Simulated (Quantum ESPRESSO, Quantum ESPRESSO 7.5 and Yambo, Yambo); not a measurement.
## A GW chain in Yambo: Te2W (2H monolayer)

Wanted: ground state, empty states, screening and self-energy for Te2W (2H monolayer).

Calculated with Quantum ESPRESSO 7.5 and Yambo 5.3.0; PBE and many-body steps on it, plane waves.

### Step 1. Starting point

The cell holds 3 atoms: 1 W and 2 Te. Cell: a = 3.563 Å, b = 3.563 Å, c = 17.000 Å, α = 90.0°, β = 90.0°, γ = 120.0°. Vacuum lies along c.

Coordinates:

```cif
data_structure
_symmetry_space_group_name_H-M 'P 1'
_symmetry_Int_Tables_number 1
_cell_length_a 3.5630
_cell_length_b 3.5630
_cell_length_c 17.0000
_cell_angle_alpha 90.000
_cell_angle_beta 90.000
_cell_angle_gamma 120.000
_cell_volume 186.90
loop_
_atom_site_label
_atom_site_type_symbol
_atom_site_fract_x
_atom_site_fract_y
_atom_site_fract_z
_atom_site_occupancy
W1 W 0.33333 0.66667 0.50000 1
Te2 Te 0.66667 0.33333 0.60684 1
Te3 Te 0.66667 0.33333 0.39316 1
```

The structure was relaxed with PBE. The runs that relaxed it are not among those shown. Spin-orbit coupling is left out unless a step names it.

### Step 2. Ground state

This step: Quantum ESPRESSO 7.5; DFT, PBE, plane waves, norm-conserving pseudopotentials.

The ground-state density comes first.

The input, pw.in:

```
&control
  calculation = 'scf'
  prefix = 'x'
  outdir = 'o'
  pseudo_dir = 'pseudo'
/
&system
  ibrav = 0
  nat = 3
  ntyp = 2
  ecutwfc = 88.0
  nbnd = 36
  force_symmorphic = .true.
/
&electrons
  conv_thr = 1e-10
  electron_maxstep = 80
  mixing_beta = 0.5
/
ATOMIC_SPECIES
  W 183.84 W.upf
  Te 127.6 Te.upf
CELL_PARAMETERS angstrom
  3.5629573132 0.0000000002 0.0000000000
  -1.7814786568 3.0856115457 0.0000000000
  0.0000000000 0.0000000000 17.0000000000
ATOMIC_POSITIONS crystal
  W 0.3333333333 0.6666666667 0.5000000000
  Te 0.6666666667 0.3333333333 0.6068406642
  Te 0.6666666667 0.3333333333 0.3931593358
K_POINTS automatic
  12 12 1 0 0 0
```

The run is started by

```bash
> OMP_NUM_THREADS=1 mpirun -n 4 pw.x -nk 4 -in pw.in > pw.out
```

Output:

```text
Program PWSCF v.7.5 starts

     This program is part of the open-source Quantum ESPRESSO suite
     for quantum simulation of materials; please cite
         "P. Giannozzi et al., J. Phys.:Condens. Matter 21 395502 (2009);
         "P. Giannozzi et al., J. Phys.:Condens. Matter 29 465901 (2017);
         "P. Giannozzi et al., J. Chem. Phys. 152 154105 (2020);
     in publications or presentations arising from this work. More details at
     Message from routine setup:
     using ibrav=0 with symmetry is DISCOURAGED, use correct ibrav instead

     G-vector sticks info

     bravais-lattice index     =            0
     lattice parameter (alat)  =       6.7330  a.u.
     unit-cell volume          =    1261.2390 (a.u.)^3
     number of atoms/cell      =            3
     number of atomic types    =            2
     number of electrons       =        62.00
     number of Kohn-Sham states=           36
     kinetic-energy cutoff     =      88.0000  Ry
     charge density cutoff     =     352.0000  Ry
     scf convergence threshold =      1.0E-10
     mixing beta               =       0.5000
     number of iterations used =            8  plain     mixing
     Exchange-correlation= PBE
                           (   1   4   3   4   0   0   0)

     celldm(1)=   6.733014  celldm(2)=   0.000000  celldm(3)=   0.000000
     celldm(4)=   0.000000  celldm(5)=   0.000000  celldm(6)=   0.000000

     crystal axes: (cart. coord. in units of alat)
               a(1) = (   1.000000   0.000000   0.000000 )
               a(2) = (  -0.500000   0.866025   0.000000 )
               a(3) = (   0.000000   0.000000   4.771317 )

     reciprocal axes: (cart. coord. in units 2 pi/alat)
               b(1) = (  1.000000  0.577350 -0.000000 )
               b(2) = ( -0.000000  1.154701  0.000000 )
               b(3) = (  0.000000 -0.000000  0.209586 )
     Pseudo is Norm-conserving + core correction, Zval = 14.0
     Generated using ONCVPSP code by D. R. Hamann
     Using radial grid of 1396 points,  8 beta functions with:
     Pseudo is Norm-conserving + core correction, Zval = 24.0
     Generated using ONCVPSP code by D. R. Hamann
     Using radial grid of 1294 points,  8 beta functions with:
     W                14.00   183.84000     W ( 1.00)
     Te               24.00   127.60000     Te( 1.00)

     12 Sym. Ops. (no inversion) found

   Cartesian axes

     site n.     atom                  positions (alat units)
         1        W      tau(   1) = (  -0.0000000   0.5773503   2.3856587  )
         2        Te     tau(   2) = (   0.5000000   0.2886751   2.8954294  )
         3        Te     tau(   3) = (   0.5000000   0.2886751   1.8758880  )

     number of k points=    19
                       cart. coord. in units 2pi/alat
        k(    1) = (   0.0000000   0.0000000   0.0000000), wk =   0.0138889
        k(    2) = (  -0.0000000   0.0962250   0.0000000), wk =   0.0833333
        k(    3) = (  -0.0000000   0.1924501   0.0000000), wk =   0.0833333
        k(    4) = (  -0.0000000   0.2886751   0.0000000), wk =   0.0833333
        k(    5) = (  -0.0000000   0.3849002   0.0000000), wk =   0.0833333
        k(    6) = (  -0.0000000   0.4811252   0.0000000), wk =   0.0833333
        k(    7) = (   0.0000000  -0.5773503   0.0000000), wk =   0.0416667
        k(    8) = (   0.0833333   0.1443376   0.0000000), wk =   0.0833333
        k(    9) = (   0.0833333   0.2405626   0.0000000), wk =   0.1666667
        k(   10) = (   0.0833333   0.3367877   0.0000000), wk =   0.1666667
     [... 7 further rows ...]
        k(   18) = (   0.2500000   0.5292377   0.0000000), wk =   0.1666667
        k(   19) = (   0.3333333   0.5773503   0.0000000), wk =   0.0277778

     Dense  grid:   140513 G-vectors     FFT dimensions: (  45,  45, 192)

     Initial potential from superposition of free atoms

     starting charge      61.9991, renormalised to      62.0000
     Starting wfcs are   36 randomized atomic wfcs

     per-process dynamical memory:   149.2 Mb

     Self-consistent Calculation

     iteration #  1     ecut=    88.00 Ry     beta= 0.50

     Threshold (ethr) on eigenvalues was too large:
     Diagonalizing with lowered threshold

     total energy              =   -1273.64510285 Ry
     estimated scf accuracy    <       0.14889298 Ry

     iteration #  2     ecut=    88.00 Ry     beta= 0.50

     total energy              =   -1273.62011684 Ry
     estimated scf accuracy    <       0.68012881 Ry

     iteration #  3     ecut=    88.00 Ry     beta= 0.50

     total energy              =   -1273.70666259 Ry
     estimated scf accuracy    <       0.00795419 Ry

     iteration #  4     ecut=    88.00 Ry     beta= 0.50

     total energy              =   -1273.70774998 Ry
     estimated scf accuracy    <       0.00069837 Ry

     iteration #  5     ecut=    88.00 Ry     beta= 0.50

     total energy              =   -1273.70782764 Ry
     estimated scf accuracy    <       0.00005539 Ry

     iteration #  6     ecut=    88.00 Ry     beta= 0.50

     total energy              =   -1273.70784120 Ry
     estimated scf accuracy    <       0.00001260 Ry

     iteration #  7     ecut=    88.00 Ry     beta= 0.50

     total energy              =   -1273.70784126 Ry
     estimated scf accuracy    <       0.00000169 Ry

     iteration #  8     ecut=    88.00 Ry     beta= 0.50

     total energy              =   -1273.70784208 Ry
     estimated scf accuracy    <       0.00000114 Ry

     iteration #  9     ecut=    88.00 Ry     beta= 0.50

     total energy              =   -1273.70784205 Ry
     estimated scf accuracy    <       0.00000020 Ry

     iteration # 10     ecut=    88.00 Ry     beta= 0.50

     total energy              =   -1273.70784212 Ry
     estimated scf accuracy    <          9.2E-09 Ry

     iteration # 11     ecut=    88.00 Ry     beta= 0.50

     total energy              =   -1273.70784211 Ry
     estimated scf accuracy    <          3.1E-09 Ry

     iteration # 12     ecut=    88.00 Ry     beta= 0.50

     End of self-consistent calculation

          k = 0.0000 0.0000 0.0000 ( 17489 PWs)   bands (ev):

  -156.3903-156.3903-106.4367-106.4367-106.4367-106.4367-106.3753-106.3752
   -71.1036 -35.2961 -35.2798 -35.2798 -33.7277 -33.7277 -33.7178 -33.7178
   -33.6720 -33.6720 -33.6625 -33.6611 -33.6611 -33.6542 -10.0601  -8.9126
    -2.6461   0.9332   1.0960   1.0960   1.9929   1.9929   2.3959   5.9141
     5.9141   6.1736   6.1736   6.7380

          k =-0.0000 0.0962 0.0000 ( 17521 PWs)   bands (ev):

  -156.3903-156.3903-106.4367-106.4367-106.4367-106.4367-106.3753-106.3752
   -71.1034 -35.2971 -35.2852 -35.2815 -33.7267 -33.7266 -33.7186 -33.7174
   -33.6723 -33.6711 -33.6636 -33.6605 -33.6601 -33.6534  -9.9614  -8.8484
    -2.5317   0.7857   0.8303   1.1765   1.8492   2.0008   2.3850   5.5703
     5.6083   5.9792   6.0310   6.9705

          k =-0.0000 0.1925 0.0000 ( 17517 PWs)   bands (ev):

  -156.3903-156.3903-106.4368-106.4368-106.4367-106.4367-106.3753-106.3752
   -71.1028 -35.3000 -35.2999 -35.2860 -33.7237 -33.7236 -33.7201 -33.7152
   -33.6725 -33.6681 -33.6666 -33.6592 -33.6574 -33.6517  -9.6743  -8.6624
    -2.2069   0.1418   0.4075   1.4023   1.5034   1.8398   2.2878   4.8490
     5.1763   5.5393   6.2883   7.2937

          k =-0.0000 0.2887 0.0000 ( 17561 PWs)   bands (ev):

     [... further k-points ...]

     highest occupied, lowest unoccupied level (ev):     2.9054    3.9582

!    total energy              =   -1273.70784212 Ry
     estimated scf accuracy    <          1.1E-11 Ry

     The total energy is the sum of the following terms:
     one-electron contribution =   -3679.00779612 Ry
     hartree contribution      =    1800.59409416 Ry
     xc contribution           =    -177.81916196 Ry
     ewald contribution        =     782.52502180 Ry

     convergence has been achieved in  12 iterations

     XML data file, charge density, pseudopotentials, collected wavefunctions

=------------------------------------------------------------------------------=
   JOB DONE.
=------------------------------------------------------------------------------=
```

Run time: 67 s. Hardware: 4 MPI ranks of Arm Neoverse V2, shared host; peak memory 0.94 GiB; 4.5 min of CPU time.

This step gave:

- total energy: -17329.6780 eV
- gap: 1.053 eV
- k of the valence top: 0.3333, 0.3333, 0
- k of the conduction bottom: 0.3333, 0.3333, 0
- least direct gap: 1.053 eV

The gap is direct, at (0.333, 0.333, 0.000).

### Step 3. Bands along the symmetry lines

Levels along a band path, at the cheap level, show where the edges lie and whether the meshes to come will hold them.

The input, pw.in:

```
&control
  calculation = 'bands'
  prefix = 'x'
  outdir = 'o'
  pseudo_dir = 'pseudo'
/
&system
  ibrav = 0
  nat = 3
  ntyp = 2
  ecutwfc = 88.0
  nbnd = 37
  force_symmorphic = .true.
/
&electrons
  conv_thr = 1e-9
  electron_maxstep = 80
  diago_full_acc = .true.
  diago_thr_init = 5e-6
/
ATOMIC_SPECIES
  W 183.84 W.upf
  Te 127.6 Te.upf
CELL_PARAMETERS angstrom
  3.5629573132 0.0000000002 0.0000000000
  -1.7814786568 3.0856115457 0.0000000000
  0.0000000000 0.0000000000 17.0000000000
ATOMIC_POSITIONS crystal
  W 0.3333333333 0.6666666667 0.5000000000
  Te 0.6666666667 0.3333333333 0.6068406642
  Te 0.6666666667 0.3333333333 0.3931593358
K_POINTS crystal
  25
  0.00000000 0.00000000 0.00000000 1
  0.06250000 0.00000000 0.00000000 1
  0.12500000 0.00000000 0.00000000 1
  0.18750000 0.00000000 0.00000000 1
  0.25000000 0.00000000 0.00000000 1
  0.31250000 0.00000000 0.00000000 1
  0.37500000 0.00000000 0.00000000 1
  0.43750000 0.00000000 0.00000000 1
  0.50000000 0.00000000 0.00000000 1
  0.47916667 0.04166667 0.00000000 1
  0.45833333 0.08333333 0.00000000 1
  0.43750000 0.12500000 0.00000000 1
  0.41666666 0.16666666 0.00000000 1
  0.39583333 0.20833333 0.00000000 1
  0.37500000 0.25000000 0.00000000 1
  0.35416666 0.29166666 0.00000000 1
  0.33333333 0.33333333 0.00000000 1
  0.29166666 0.29166666 0.00000000 1
  0.25000000 0.25000000 0.00000000 1
  0.20833333 0.20833333 0.00000000 1
  0.16666666 0.16666666 0.00000000 1
  0.12500000 0.12500000 0.00000000 1
  0.08333333 0.08333333 0.00000000 1
  0.04166667 0.04166667 0.00000000 1
  0.00000000 0.00000000 0.00000000 1
```

Output:

```text
[banner, memory and clock lines left out]
Program PWSCF v.7.5 starts

     Atomic positions and unit cell read from directory:
     o/x.save/

     Message from routine setup:
     using ibrav=0 with symmetry is DISCOURAGED, use correct ibrav instead

     G-vector sticks info

     bravais-lattice index     =            0
     lattice parameter (alat)  =       6.7330  a.u.
     unit-cell volume          =    1261.2390 (a.u.)^3
     number of atoms/cell      =            3
     number of atomic types    =            2
     number of electrons       =        62.00
     number of Kohn-Sham states=           37
     kinetic-energy cutoff     =      88.0000  Ry
     charge density cutoff     =     352.0000  Ry
     Exchange-correlation= PBE
                           (   1   4   3   4   0   0   0)

     celldm(1)=   6.733014  celldm(2)=   0.000000  celldm(3)=   0.000000
     celldm(4)=   0.000000  celldm(5)=   0.000000  celldm(6)=   0.000000

     crystal axes: (cart. coord. in units of alat)
               a(1) = (   1.000000   0.000000   0.000000 )
               a(2) = (  -0.500000   0.866025   0.000000 )
               a(3) = (   0.000000   0.000000   4.771317 )

     reciprocal axes: (cart. coord. in units 2 pi/alat)
               b(1) = (  1.000000  0.577350 -0.000000 )
               b(2) = ( -0.000000  1.154701  0.000000 )
               b(3) = (  0.000000 -0.000000  0.209586 )
     Pseudo is Norm-conserving + core correction, Zval = 14.0
     Generated using ONCVPSP code by D. R. Hamann
     Using radial grid of 1396 points,  8 beta functions with:
     Pseudo is Norm-conserving + core correction, Zval = 24.0
     Generated using ONCVPSP code by D. R. Hamann
     Using radial grid of 1294 points,  8 beta functions with:
     W                14.00   183.84000     W ( 1.00)
     Te               24.00   127.60000     Te( 1.00)

     12 Sym. Ops. (no inversion) found

   Cartesian axes

     site n.     atom                  positions (alat units)
         1        W      tau(   1) = (  -0.0000000   0.5773503   2.3856587  )
         2        Te     tau(   2) = (   0.5000000   0.2886751   2.8954294  )
         3        Te     tau(   3) = (   0.5000000   0.2886751   1.8758880  )

     number of k points=    25
                       cart. coord. in units 2pi/alat
        k(    1) = (   0.0000000   0.0000000   0.0000000), wk =   0.0800000
        k(    2) = (   0.0625000   0.0360844   0.0000000), wk =   0.0800000
        k(    3) = (   0.1250000   0.0721688   0.0000000), wk =   0.0800000
[...]
[... 13 further rows ...]
        k(   24) = (   0.0416667   0.0721688   0.0000000), wk =   0.0800000
        k(   25) = (   0.0000000   0.0000000   0.0000000), wk =   0.0800000

     Dense  grid:   140513 G-vectors     FFT dimensions: (  45,  45, 192)

     The potential is recalculated from file :
     o/x.save/charge-density

     Starting wfcs are   36 randomized atomic wfcs +    1 random wfcs

     Band Structure Calculation

     End of band structure calculation

          k = 0.0000 0.0000 0.0000 ( 17489 PWs)   bands (ev):

  -156.3903-156.3903-106.4367-106.4367-106.4367-106.4367-106.3753-106.3752
   -71.1036 -35.2961 -35.2798 -35.2798 -33.7277 -33.7277 -33.7178 -33.7178
   -33.6720 -33.6720 -33.6625 -33.6611 -33.6611 -33.6542 -10.0601  -8.9126
    -2.6461   0.9332   1.0960   1.0960   1.9930   1.9930   2.3959   5.9141
     5.9141   6.1736   6.1736   6.7380   7.3549

          k = 0.0625 0.0361 0.0000 ( 17517 PWs)   bands (ev):

  -156.3903-156.3903-106.4367-106.4367-106.4367-106.4367-106.3753-106.3752
[...]
5.8075   5.9823   6.0604   6.8981   7.4240

          k = 0.1250 0.0722 0.0000 ( 17521 PWs)   bands (ev):

  -156.3903-156.3903-106.4367-106.4367-106.4367-106.4367-106.3753-106.3752
[...]
5.3240   5.7741   6.1527   7.1224   7.6201

[...]
k = 0.0417 0.0722 0.0000 ( 17518 PWs)   bands (ev):

  -156.3903-156.3903-106.4367-106.4367-106.4367-106.4367-106.3753-106.3752
[...]
5.7217   6.0044   6.0171   6.9331   7.4466

          k = 0.0000 0.0000 0.0000 ( 17489 PWs)   bands (ev):

  -156.3903-156.3903-106.4367-106.4367-106.4367-106.4367-106.3753-106.3752
[...]
-33.6720 -33.6720 -33.6625 -33.6611 -33.6611 -33.6542 -10.0601  -8.9126
    -2.6461   0.9332   1.0960   1.0960   1.9930   1.9930   2.3959   5.9141
     5.9141   6.1736   6.1736   6.7380   7.3550

     XML data file, pseudopotentials, collected wavefunctions
```

Wall time 19 s (4 MPI ranks); peak memory 0.69 GiB.

Numbers from this step:

- gap: 1.053 eV
- k of the valence top: 0.3333, 0.3333, 0
- k of the conduction bottom: 0.3333, 0.3333, 0
- least direct gap: 1.053 eV

The gap is 1.053 eV, as in the run before at this level.

Electronic bands along the path, in eV, zero at the top of the highest filled band:

```
  point  band 28  band 29  band 30  band 31  band 32  band 33  band 34  band 35
      Γ    -1.81    -0.91    -0.91    -0.51     3.01     3.01     3.27     3.27
halfway    -1.80    -1.41    -1.18    -0.89     1.57     2.18     2.37     3.63
      M    -2.44    -1.81    -0.97    -0.56     1.70     2.02     2.88     3.39
halfway    -2.87    -2.46    -1.80    -0.31     1.55     2.25     2.61     3.54
      K    -3.20    -3.17    -1.90     0.00     1.05     2.07     2.79     4.20
halfway    -2.64    -1.71    -1.08    -0.63     1.34     1.94     2.13     3.65
      Γ    -1.81    -0.91    -0.91    -0.51     3.01     3.01     3.27     3.27
```

[end of part 1 of 3]

[Paths, hosts, dates, memory and timing lines, banners, echoed tables and standing remarks are left out of the program output.]

[Logs are printed without paths, hosts, clocks, repeated set-up lines and the standing remarks that a program may print on its own settings, such as how far it seeks lower states.]

[Runs of the session that timed out or met a known fault of the program may be left out.]

[Hosts, paths, dates, database ids (printed as entryN), source tags and the programs' standing remarks are cut or masked in the printed files.]
